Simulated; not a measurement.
# Band gap of GaN (honeycomb bilayer) from density functionals to GW

What gap does each level of theory give for GaN (honeycomb bilayer), and in what time?

Program: an electronic-structure code. Level of theory: density functionals, hybrids and G0W0, plane waves, PAW. Results are calculated unless marked as measured.

## Step 1: The starting structure

The cell holds 4 atoms: 2 Ga and 2 N. Its edges and angles: a = 3.267 Å, b = 3.267 Å, c = 28.100 Å, α = 90.0°, β = 90.0°, γ = 120.0°. Regions: layer 1 (GaN-hc), 2 atoms (1 Ga and 1 N); layer 2 (GaN-hc), 2 atoms (1 Ga and 1 N). Vacuum lies along c.

The structure was relaxed with PBE-D3(BJ). The runs that relaxed it are not among those shown. The Coulomb interaction is cut off across the vacuum.

The logs state that the PAW files were generated under PBE.

## Step 2: PBE on the 6×6×1 mesh

Levels along a band path and on the mesh show where this functional puts the band edges.

This step: DFT, PBE, plane waves, PAW; PAW set soft_1.

Input file input.yaml:

```yaml
crystal:
  lattice:
    - [3.2666679666, 0.0, 0.0]
    - [-1.6333339833, 2.8290174448, 0.0]
    - [0.0, 0.0, 28.1]
  atoms:
    - { symbol: Ga, position: [0.3333333333, 0.6666666667, 0.4589579169] }
    - { symbol: "N", position: [0.6666666667, 0.3333333333, 0.4564219099] }
    - { symbol: Ga, position: [0.6666666667, 0.3333333333, 0.5410420831] }
    - { symbol: "N", position: [0.3333333333, 0.6666666667, 0.5435780901] }
  periodic: [true, true, false]
kpoints:
  mp_grid: { grid: [6, 6, 1] }
  band_path:
    path:
      - [0, 0, 0]
      - [0.5, 0, 0]
      - [0.3333333333333, 0.3333333333333, 0]
      - [0, 0, 0]
    npoints: 10
hamiltonian:
  xc: pbe
  pseudopotentials: { kind: paw, paw: { folder: soft_1 } }
scf:
  occupations: { method: fermi_dirac, width: 0.02 }
  n_extra_bands: 5
output:
  eigenvalues: true
  write_density: true
  write_potential: true
  elf: true
  volumetric_format: npy
```

Command:

```
$ dft run input.yaml --threads 4 --pin off --max-ram 17510MiB --backend cpu --events-out ev --progress --plain --runs-dir out
```

Numbers of over 12 decimals in the logs are rounded to 6 here.

What it wrote:

```text
scf.n_extra_bands = 5 over 18 filled bands (N_el = 36.0): the run solves 23 bands
Engine: dft, aarch64-unknown-linux-gnu
Pseudopotentials: kind: paw
Pseudopotential: Ga, paw, valence charge 13, recommended cutoff 420 eV (normal), soft_1/Ga.paw
Pseudopotential: N, paw, valence charge 5, recommended cutoff 420 eV (normal), soft_1/N.paw
Functional definition: PBE
  parameter kappa = 0.804
  parameter beta = 0.066725
  exchange = pbe_x(kappa = kappa, mu = beta*pi^2/3)
  correlation = pbe_c(beta = beta)
Crystal: 4 atoms, lattice volume = 259.685 Å³
Basis set: ecut = 420 eV, 5169 PW (Γ)
Bands: 23, of which v1, the nominal top of the filled ones, is band 18 counted from 1 (17 counted from 0)
Symmetry: 12 space group operations
Space group: P-3m1 (ITA 164), of the structure as read, at distance tolerance 6.4e-5 Å
k-points: 7 of 36
Non-local potential: Ga, projectors of the file, l = 0: 2, l = 1: 2, l = 2: 3, l = 3: 1
Non-local potential: N, projectors of the file, l = 0: 2, l = 1: 2, l = 2: 1
PAW form: soft (Blöchl's): semilocal exchange-correlation on the pseudo side does not see the compensation charge
PAW one-centre angular grid: Ga, 590 points (default); XC on 64 Gauss nodes
PAW one-centre angular grid: N, 110 points (default); XC on 64 Gauss nodes
Initial density: superposition of atomic densities (neutral atoms: chi_scale 0, normalization atom)
Initial wavefunctions: pseudopotential atomic-orbital guess
Functional: x = pbe(κ = 0.804, μ = 0.219515), c = pbe(β = 0.066725)
SCF iter   1: F=—  HF=-8339.372222 eV  |F-HF|=—  |Δ(HF+E_count)|=         —  Δρ=7.25e-2  dr2=1.67e1  ethr=3.10e-3  ⟨swp⟩=10.1  Hψ=1036  notcnv=0
preconditioner: auto → none  [insulator: Δε(μ)=3.920 eV  Ē_g=15.917 eV  σ=0.020 eV  W_gap=1.00  n_scr=16 (ndim 8)  ℏωp=13.8 eV  f_vac=0.756  D(μ)=0.00/eV (n_scr^D=0)  ε∞_Penn≈1.8]
SCF iter   2: F=—  HF=-8336.012646 eV  |F-HF|=—  |Δ(HF+E_count)|=    3.36e0  Δρ=4.93e-2  dr2=5.14e0  ethr=3.10e-3  ⟨swp⟩=4.3  Hψ=473  notcnv=0  defer=7
SCF iter   3: F=—  HF=-8334.674036 eV  |F-HF|=—  |Δ(HF+E_count)|=    1.34e0  Δρ=1.19e-2  dr2=1.96e-1  ethr=3.10e-3  ⟨swp⟩=3.4  Hψ=426  notcnv=0  defer=7
SCF iter   4: F=—  HF=-8334.710955 eV  |F-HF|=—  |Δ(HF+E_count)|=   3.69e-2  Δρ=4.20e-3  dr2=1.51e-1  ethr=5.44e-4  ⟨swp⟩=5.3  Hψ=472  notcnv=0  defer=7
SCF iter   5: F=—  HF=-8334.661860 eV  |F-HF|=—  |Δ(HF+E_count)|=   4.91e-2  Δρ=1.25e-3  dr2=7.23e-3  ethr=4.19e-4  ⟨swp⟩=4.6  Hψ=404  notcnv=0  defer=7
SCF iter   6: F=—  HF=-8334.659772 eV  |F-HF|=—  |Δ(HF+E_count)|=   2.09e-3  Δρ=3.93e-4  dr2=4.12e-4  ethr=2.01e-5  ⟨swp⟩=3.7  Hψ=406  notcnv=0  defer=7
SCF iter   7: F=—  HF=-8334.659851 eV  |F-HF|=—  |Δ(HF+E_count)|=   7.82e-5  Δρ=3.42e-4  dr2=5.97e-4  ethr=1.14e-6  ⟨swp⟩=3.6  Hψ=410  notcnv=0  defer=7
SCF iter   8: F=—  HF=-8334.659624 eV  |F-HF|=—  |Δ(HF+E_count)|=   2.26e-4  Δρ=4.75e-5  dr2=5.72e-6  ethr=1.14e-6  ⟨swp⟩=2.9  Hψ=317  notcnv=0  defer=7
SCF iter   9: F=—  HF=-8334.659627 eV  |F-HF|=—  |Δ(HF+E_count)|=   2.27e-6  Δρ=8.25e-6  dr2=2.60e-7  ethr=1.59e-8  ⟨swp⟩=3.0  Hψ=348  notcnv=0  defer=7
SCF iter  10: F=-8334.659626 eV  HF=-8334.659626 eV  |F-HF|=1.89e-9  |Δ(HF+E_count)|=   1.20e-7  Δρ=7.21e-7  dr2=1.37e-9  ethr=2.78e-10  ⟨swp⟩=15.6  Hψ=862  notcnv=0
SCF 1 converged in 10 iterations: F = -8334.659626 eV  dr2 = 1.37e-9
[...]
NSCF: frozen V_eff on 31 k-points
WARN: The output density's exchange-correlation potential varies sharply where the density is thin. Do not read a vacuum level from v_tot or v_xc, or from such a field of the output density. On a cell that repeats whose density bears no net charge and no dipole along the vacuum's axis use v_es (v_loc + v_h of the components); under efield.dipole_correction with no amplitude use v_es + v_field, which holds any externa [...]
SCF converged after 10 iterations
Free energy (F): -8334.659626 eV
Harris-Foulkes:  -8334.659626 eV  (|F-HF|=1.89e-9)
Internal energy: -8334.659626 eV  (E = F + TS)
E sigma→0 (E₀):  -8334.659626 eV
Fermi energy:    -4.322488 eV
--- Per-component energies (eV) ---
  E_band       = -547.222776
  E_kinetic    = 478.836375
  E_local      = -73914.252273  (includes V_loc(G=0)·N_el)
  E_nonlocal   = -110.378029
  E_hartree    = 37063.746312
  E_xc         = -243.336325
  E_vxc        = -259.950907  (∫ρ·V_xc dr)
  E_paw        = -4247.383719  (= ΣΔE_a)
  E_vpaw       = -868.970929  (= ΣTr[D̂ρ^β])
  E_aug_tail   = 0.001391  (compensation charges beyond the density's cutoff)
  E_ewald      = 32638.106641
  E_smearing   = -0.000000  (= −TS)
  E_closure    = 0.000000  (closes the sum)
  Σ components = -8334.659626   (vs F -8334.659626, Δ=0.00e0)
--- Band table (eV; the first three rows and the last of 7) ---
  k-point 0: bands = [... 14 lower, -6.2516, -6.2516, -5.6725, -5.6725, -3.2904, -1.6960 (-1.6960°), -0.5524 (-0.5553°), -0.2365, ... 1 higher]
  k-point 1: bands = [... 14 lower, -7.3362, -6.7954, -6.0793, -5.7244, -1.9285, -1.0085 (-1.0085°), 0.0929 (0.0891°), 0.3227, ... 1 higher]
  k-point 2: bands = [... 14 lower, -7.8029, -7.6976, -6.8246, -5.4283, -0.9581, -0.4908, 0.4890 (0.4890°), 1.4898, ... 1 higher]
  k-point 6: bands = [... 14 lower, -10.3622, -9.0110, -6.0216, -6.0216, 0.6992, 0.6992, 2.4330, 2.5477, ... 1 higher]
  ° read free of the cell's end (the report's vacuum.weakly_bound_levels)
```

Elapsed: 3.4 s, on 4 threads of Arm Neoverse N1, shared host; peak memory 0.52 GiB; 13 s of CPU time.

The column dr2 measures how far the density is from self-consistency, as an energy; F and HF (Harris–Foulkes) agree once it is small.

Numbers from this step:

| Item | Value |
| --- | --- |
| filled bands | 18 |
| gap | 2.041 eV |
| valence top at | k = (0.200, 0.200, 0.000) |
| conduction bottom at | Γ |
| least direct gap | 2.382 eV |
| cell height | 28.1 Å |
| thickness between outer atoms | 2.449 Å |
| ionisation potential (top face) | 5.331 eV |
| electron affinity (top face) | 3.290 eV |

Over mesh and path the gap is 2.041 eV, from k = (0.200, 0.200, 0.000) to k = Γ. The least direct gap found is 2.382 eV, at k = Γ. On the 6×6×1 mesh alone the same run gives 2.104 eV, so that mesh misses an edge of PBE: 2.104 − 2.041 = +0.063 eV. The program's warnings for this run: xc potential rough in thin density.

## Step 3: PBE+SOC on the 6×6×1 mesh

This run has two-component orbitals with spin-orbit coupling.

This step: DFT, PBE with spin-orbit coupling, plane waves, PAW; PAW set soft_1.

Input file input.yaml:

```yaml
crystal:
  lattice:
    - [3.2666679666, 0.0, 0.0]
    - [-1.6333339833, 2.8290174448, 0.0]
    - [0.0, 0.0, 28.1]
  atoms:
    - { symbol: Ga, position: [0.3333333333, 0.6666666667, 0.4589579169] }
    - { symbol: "N", position: [0.6666666667, 0.3333333333, 0.4564219099] }
    - { symbol: Ga, position: [0.6666666667, 0.3333333333, 0.5410420831] }
    - { symbol: "N", position: [0.3333333333, 0.6666666667, 0.5435780901] }
  periodic: [true, true, false]
kpoints:
  mp_grid: { grid: [6, 6, 1] }
  band_path:
    path:
      - [0.0, 0.0, 0.0]
      - [0.5, 0.0, 0.0]
      - [0.3333333333, 0.3333333333, 0.0]
      - [0.2, 0.2, 0.0]
    npoints: 1
hamiltonian:
  xc: pbe
  pseudopotentials: { kind: paw_fr, paw: { folder: soft_1 } }
scf:
  occupations: { method: fixed }
  n_extra_bands: 10
magnetization:
  noncollinear: true
  spin_orbit: true
output:
  eigenvalues: true
```

What it wrote:

```text
[...]
non-collinear run that drives no moment, with spin-orbit: no starting moment large enough to seed its density (crystal.atoms[].spin), no starting occupations that ask for one, no magnetisation constraint and no magnetic field, so the semilocal B_xc is pinned to zero
Crystal: 4 atoms, lattice volume = 259.685 Å³
Basis set: ecut = 420 eV, 5169 PW (Γ)
Bands: 46, of which v1, the nominal top of the filled ones, is band 36 counted from 1 (35 counted from 0)
Symmetry: 12 space group operations + 12 with time reversal
[...]
k-points: 7 of 36
Projection manifold: j_resolved (fully-relativistic pseudo-atomic orbitals)
[...]
SCF iter   1: F=—  HF=-8339.530291 eV  |F-HF|=—  |Δ(HF+E_count)|=         —  Δρ=7.25e-2  dr2=1.67e1  dr2_m=0.00e0 (ungated)  ethr=3.10e-3  |M|=0.00e0 ∫|m|=0.00e0 μB  |m|>n=0.0e0 m-floor=0.0e0 τ_xc=0.0e0  β_m=0.30  ⟨swp⟩=6.3  Hψ=874  notcnv=0  defer=38
[...]
site 0: m = (+0.0000, +0.0000, +0.0000) μB, |m| = 0.0000 μB  (R = 0.78 Å)
  site 1: m = (+0.0000, +0.0000, +0.0000) μB, |m| = 0.0000 μB  (R = 0.78 Å)
  site 2: m = (+0.0000, +0.0000, +0.0000) μB, |m| = 0.0000 μB  (R = 0.78 Å)
  site 3: m = (+0.0000, +0.0000, +0.0000) μB, |m| = 0.0000 μB  (R = 0.78 Å)
Free energy (F): -8334.820067 eV
[...]
Internal energy: -8334.820067 eV  (E = F + TS)
E sigma→0 (E₀):  -8334.820067 eV
Fermi energy:    -5.395161 eV
[...]
--- Band table (eV; the first three rows and the last of 7) ---
  k-point 0: bands = [... 32 lower, -5.6773, -5.6773, -5.6692, -5.6692, -3.2906, -3.2906, -1.6963 (-1.6963°), -1.6963 (-1.6963°), ... 6 higher]
  k-point 1: bands = [... 32 lower, -6.0804, -6.0804, -5.7248, -5.7248, -1.9290, -1.9290, -1.0090 (-1.0090°), -1.0090 (-1.0090°), ... 6 higher]
  k-point 2: bands = [... 32 lower, -6.8259, -6.8259, -5.4287, -5.4287, -0.9592, -0.9592, -0.4915, -0.4915, ... 6 higher]
  k-point 6: bands = [... 32 lower, -6.0253, -6.0253, -6.0188, -6.0188, 0.6957, 0.6957, 0.6988, 0.6988, ... 6 higher]
  ° read free of the cell's end (the report's vacuum.weakly_bound_levels)
[key lines of the parts left out:]
SCF converged after 8 iterations
Magnetization: |M| = 0.0000 μB,  M = (+0.0000, +0.0000, +0.0000) μB
```

The job ended after 13 s (4 threads; peak memory 1.1 GiB).

This step gave:

```
gap                             : 2.041 eV
valence top at                  : k = (0.200, 0.200, 0.000)
conduction bottom at            : Γ
least direct gap                : 2.379 eV
cell height                     : 28.1 Å
thickness between outer atoms   : 2.449 Å
ionisation potential (top face) : 5.331 eV
electron affinity (top face)    : 3.290 eV
```

Over mesh and listed points the gap is 2.041 eV, from k = (0.200, 0.200, 0.000) to k = Γ. The least direct gap found is 2.379 eV, at k = Γ. On the 6×6×1 mesh alone the same run gives 2.105 eV, so that mesh misses an edge of PBE+SOC: 2.105 − 2.041 = +0.064 eV. PBE+SOC against PBE: 2.041 − 2.041 = +0.000 eV, with the same mesh, set of files (read in its fully relativistic form for the spin-orbit run) and cutoff, and both edges at the same k points. The spin-orbit run sees mesh and listed points alone, so its gap is an upper bound: the coupling can move an edge off these points, and the change over the zone, its sign included where it is small, is not known.

## Step 4: HSE06 on the 6×6×1 mesh

HSE06 mixes in a quarter of exact exchange at short range.

This step: DFT, HSE06, plane waves, PAW; PAW set soft_1.

input.yaml, as its differences from that of step 3:

```diff
@@ -21,10 +21,7 @@
 hamiltonian:
-  xc: pbe
-  pseudopotentials: { kind: paw_fr, paw: { folder: soft_1 } }
+  xc: hse06
+  pseudopotentials: { kind: paw, paw: { folder: soft_1 } }
 scf:
   occupations: { method: fixed }
-  n_extra_bands: 10
-magnetization:
-  noncollinear: true
-  spin_orbit: true
+  n_extra_bands: 5
 output:
```

What it wrote:

```text
[...]
davidson cushion auto → on  (no smearing: the cushion is to keep the highest requested band from converging to the state above it; pin scf.eigensolver.cushion to override)
Crystal: 4 atoms, lattice volume = 259.685 Å³
Basis set: ecut = 420 eV, 5169 PW (Γ)
Bands: 23, of which v1, the nominal top of the filled ones, is band 18 counted from 1 (17 counted from 0)
[... 1 set-up line as in the run before ...]
[...]
k-points: 7 of 36
[...]
k-point 0: bands = [... 14 lower, -6.9861, -6.9861, -6.3439, -6.3439, -2.7370, -1.0444, -0.2627, -0.0851, ... 1 higher]
  k-point 1: bands = [... 14 lower, -8.0654, -7.5620, -6.7738, -6.4181, -1.3966, -0.5122, 0.4918, 0.5790, ... 1 higher]
  k-point 2: bands = [... 14 lower, -8.6770, -8.5197, -7.5652, -6.1373, -0.3877, 0.1627, 1.0076, 1.9521, ... 1 higher]
  k-point 6: bands = [... 14 lower, -11.3640, -9.9151, -6.7776, -6.7776, 1.3837, 1.3837, 2.9944, 3.6256, ... 1 higher]
  the weakly bound empty levels are not read free of the cell's end (exact_exchange)
[key lines of the parts left out:]
Free energy (F): -8335.519717 eV
Fermi energy:    -6.092326 eV
```

Run time: 73 s. Hardware: 4 threads; peak memory 3 GiB; 4.5 min of CPU time.

This step gave:

| Property | Result |
| --- | --- |
| gap | 3.300 eV |
| valence top at | k = (0.200, 0.200, 0.000) |
| conduction bottom at | Γ |
| least direct gap | 3.607 eV |
| ionisation potential (top face) | 6.037 eV |
| electron affinity (top face) | 2.737 eV |
| exact-exchange fraction | 0.25 |

Over mesh and listed points the gap is 3.300 eV, from k = (0.200, 0.200, 0.000) to k = Γ. The least direct gap found is 3.607 eV, at k = Γ. On the 6×6×1 mesh alone the same run gives 3.355 eV, so that mesh misses an edge of HSE06: 3.355 − 3.300 = +0.055 eV. HSE06 against PBE: 3.300 − 2.041 = +1.259 eV, with the same mesh, files and cutoff, and both edges at the same k points.

## Step 5: G0W0@PBE, 6×6×1 mesh, 383 empty bands, screening to 75 eV, PAW set soft_1 files

G0W0 replaces the xc potential by a self-energy built once from the orbitals of the start. Levels are corrected in the window of bands that the input names, at points of the mesh.

This step: G0W0 on PBE, plane waves, PAW; PAW set soft_1.

input.yaml, as its differences from that of step 4:

```diff
@@ -13,11 +13,4 @@
   mp_grid: { grid: [6, 6, 1] }
-  band_path:
-    path:
-      - [0.0, 0.0, 0.0]
-      - [0.5, 0.0, 0.0]
-      - [0.3333333333, 0.3333333333, 0.0]
-      - [0.2, 0.2, 0.0]
-    npoints: 1
 hamiltonian:
-  xc: hse06
+  xc: pbe
   pseudopotentials: { kind: paw, paw: { folder: soft_1 } }
@@ -25,4 +18,8 @@
   occupations: { method: fixed }
-  n_extra_bands: 5
-output:
-  eigenvalues: true
+  convergence: { dr2_threshold: 1.0e-10 }
+gw:
+  n_empty_bands: 383
+  ecut_chi: 75.0
+  qp_bands: [v2, c2]
+  qp_kpoints: band_edges
+  screening: { model: contour_deformation }
```

What it wrote:

```text
[...]
Crystal: 4 atoms, lattice volume = 259.685 Å³
Basis set: ecut = 420 eV, 5169 PW (Γ)
Bands: 22, of which v1, the nominal top of the filled ones, is band 18 counted from 1 (17 counted from 0)
[... 1 set-up line as in the run before ...]
[...]
k-points: 7 of 36
[...]
1    20     -1.0085    -8.2771    -2.9766   -12.3024  0.7945     0.0697     0.0402  root
[...]
6    17     -6.0216   -21.1646     3.2305   -17.1519  0.7421    -6.8205    -6.8038  root
     6    18     -6.0216   -21.1646     3.2305   -17.1519  0.7421    -6.8205    -6.8038  root
     6    19      0.6992    -6.7949    -3.8399   -11.5711  0.7809     1.6606     1.6355  root
     6    20      0.6992    -6.7949    -3.8399   -11.5711  0.7809     1.6606     1.6355  root
[key lines of the parts left out:]
SCF converged after 13 iterations
Free energy (F): -8334.659626 eV
Fermi energy:    -5.394666 eV
```

It took 2.3 min on 4 threads; peak memory 1.9 GiB; 8.7 min of CPU time.

Numbers from this step:

```yaml
bands_summed: 401
plane_waves_in_the_screening_matrix: 363
g0w0_gap_over_the_corrected_points: 3.755 eV
k_of_the_valence_top: 0.1667, 0.1667, 0
k_of_the_conduction_bottom: 0, 0, 0
starting_gap_on_the_mesh: 2.104 eV
z_at_the_valence_top: 0.7470
z_at_the_conduction_bottom: 0.8024
least_direct_g0w0_gap_over_the_corrected_points: 4.038 eV
```

Over all 7 irreducible mesh points the G0W0 gap is 3.755 eV, from k = (0.167, 0.167, 0.000) to k = Γ. The PBE gap of this run on the mesh is 2.104 eV. The two states that bound the G0W0 gap lie that far apart at the start, so the correction of the gap is 3.755 − 2.104 = +1.651 eV.

## Step 6: All levels together

Each gap is the least one over the points named; times are wall times on shared hosts, not benchmarks. A G0W0 time includes the run's own self-consistent start. Runs with listed points see these and the mesh alone, so an edge that moves elsewhere is missed. Rows marked * are further runs, not shown as steps, whose inputs differ from the G0W0 step on the same start in the columns given; solver thresholds can differ too.

```csv
level,mesh,"files, cutoff","bands summed, screening",points,gap (eV),valence top,conduction bottom,least direct gap (eV),time
PBE,6×6×1,"soft_1 PAW, 420 eV",-,mesh and path,2.041,"(0.200, 0.200, 0.000)",Γ,2.382,3.4 s
PBE+SOC,6×6×1,"soft_1 PAW, 420 eV",-,mesh and listed points,2.041,"(0.200, 0.200, 0.000)",Γ,2.379,13 s
HSE06,6×6×1,"soft_1 PAW, 420 eV",-,mesh and listed points,3.300,"(0.200, 0.200, 0.000)",Γ,3.607,73 s
G0W0@PBE*,6×6×1,"soft_1 PAW, 420 eV","172, 41 eV",all 7 irreducible mesh points,3.602,"(0.167, 0.167, 0.000)",Γ,3.863,32 s
G0W0@PBE,6×6×1,"soft_1 PAW, 420 eV","401, 75 eV",all 7 irreducible mesh points,3.755,"(0.167, 0.167, 0.000)",Γ,4.038,2.3 min
```

## Step 7: Outcome

```
PBE, over mesh and path                                         : 2.041 eV
PBE+SOC, over mesh and listed points                            : 2.041 eV
HSE06, over mesh and listed points                              : 3.300 eV
G0W0@PBE (401 bands, 6×6×1), over all 7 irreducible mesh points : 3.755 eV
known limits                                                    : finite bands, screening cutoff and k mesh; no spin-orbit coupling in G0W0; d shells not analysed
```

**Reading.** The rows run from 2.041 eV (PBE) to 3.755 eV (G0W0@PBE (401 bands, 6×6×1)). They differ in bands and screening cutoff of G0W0 and the points over which the gap was sought as well as in level, so only pairs that share these are like for like. PBE+SOC against PBE: 2.041 − 2.041 = +0.000 eV, with the same mesh, set of files (read in its fully relativistic form for the spin-orbit run) and cutoff, and both edges at the same k points. The spin-orbit run sees mesh and listed points alone, so its gap is an upper bound: the coupling can move an edge off these points, and the change over the zone, its sign included where it is small, is not known. HSE06 against PBE: 3.300 − 2.041 = +1.259 eV, with the same mesh, files and cutoff, and both edges at the same k points. G0W0@PBE (401 bands, 6×6×1) moves the gap of its own start on the mesh by 3.755 − 2.104 = +1.651 eV, between the same two levels. Over mesh and path, PBE puts the valence top at k = (0.200, 0.200, 0.000), where no G0W0 correction was computed. The G0W0 gap over the whole zone is therefore not known from this run; at its settings it can only be equal to or under the 3.755 eV found, and no correction is carried over from another point. For the start itself the gap is 2.041 eV over mesh and path and 2.104 eV on the mesh of the G0W0 run. What spin-orbit coupling does to the G0W0 levels was not computed, so no sum with the G0W0 gap is formed. For G0W0@PBE: from 172 bands and 41 eV to 401 bands and 75 eV the gap moves by 3.755 − 3.602 = +0.153 eV; bands and screening cutoff rise together, so their parts are not told apart. Two runs can't test a law of convergence, so the limit is not known. The G0W0 runs are scalar-relativistic. One-shot GW is known to converge slowly in bands for compounds with shallow d shells. The cell holds Ga; the filling of the d shell and its place against the gap were not analysed here. No pair of G0W0 runs that differ in the mesh alone is shown (6×6×1 is a supercell whose nearest images lie 20 Å apart), so the error from the mesh is not known here. G0W0 is shown with one set of atomic data (soft_1 PAW), so the error from the files is not known here.

[Paths, hosts, dates, memory and timing lines, banners, echoed tables and standing remarks are left out of the program output.]

[Logs are printed without paths, hosts, clocks, repeated set-up lines and the standing remarks that a program may print on its own settings, such as how far it seeks lower states.]

[Runs of the session that timed out or met a known fault of the program may be left out.]

[Cells called generated may have been cut or substituted from an entry of the Crystallography Open Database or the Materials Project.]

[Hosts, paths, dates, database ids (printed as entryN), source tags and the programs' standing remarks are cut or masked in the printed files.]
